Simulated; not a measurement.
Computed results, one entry a study.

```
! title: Simulated STM of NO on blue phosphorene, hollow site
! method: plane-wave DFT, PBE-D4, built-in PAW; Tersoff-Hamann images (and 1 further level or step)
! program: unnamed code
! settings of one run: cutoff 420 eV, 6×6×1 k-mesh, Fermi-Dirac occupations, smearing width 0.05 eV, collinear spin, surface NO on blue phosphorene, hollow site, biases (-0.8, -2, -3, 0.8, 2, 3) V, heights (3.5) Å, PAW set soft 2, starting moments on N, summing to 1 μB
! cost: 4 runs, 46 min in all on 4 threads of Arm Neoverse V1, shared host (the runs of this entry)
! notes: In doubt: warnings of the run leave room for a lower electronic state (in some of the runs), so energies may not be the lowest and differences between runs may mislead. The run is spin-polarised, with a total moment of 1.00 μB a cell (absolute 1.07). The program’s warnings: stability check not made and xc potential rough in thin density. The in-plane cell was held at the value typed in, not relaxed. The program flags that a lower electronic or magnetic state may exist in some of these runs, so differences between them are in doubt.
! filled states, sample bias -2 V, setpoint the mean density at 3.5 Å: corrugation 2.0 Å, highest over O
! filled states, sample bias -3 V, setpoint the mean density at 3.5 Å: corrugation 2.0 Å, highest over O
! empty states, sample bias +0.8 V, setpoint the mean density at 3.5 Å: corrugation 2.5 Å, highest 1.4 Å off the nearest upper atom (O)
! empty states, sample bias +2 V, setpoint the mean density at 3.5 Å: corrugation 2.0 Å, highest over O
! empty states, sample bias +3 V, setpoint the mean density at 3.5 Å: corrugation 1.6 Å, highest over O
CELL_PARAMETERS angstrom
9.84000 0.00000 0.00000
-4.92000 8.52169 0.00000
0.00000 0.00000 22.48270
ATOMIC_POSITIONS crystal
P 0.22222 0.11111 0.37807
P 0.22321 0.44601 0.37334
P 0.22321 0.77720 0.37334
P 0.55468 0.11148 0.37536
P 0.55468 0.44320 0.37536
P 0.55659 0.77829 0.37484
P 0.88846 0.11039 0.37549
P 0.88783 0.44392 0.37453
P 0.88846 0.77807 0.37549
P 0.11040 0.22577 0.43029
P 0.11187 0.55594 0.42855
P 0.11040 0.88463 0.43029
P 0.44623 0.22311 0.43186
P 0.44334 0.55557 0.42951
P 0.44334 0.88776 0.42951
P 0.77751 0.22236 0.43005
P 0.77751 0.55515 0.43005
P 0.77767 0.88883 0.43094
N 0.10723 0.05361 0.52724
O 0.02133 0.01066 0.56709
```

[Logs are printed without paths, hosts, clocks, repeated set-up lines and the standing remarks that a program may print on its own settings, such as how far it seeks lower states.]

[Hosts, paths, dates, database ids (printed as entryN), source tags and the programs' standing remarks are cut or masked in the printed files.]
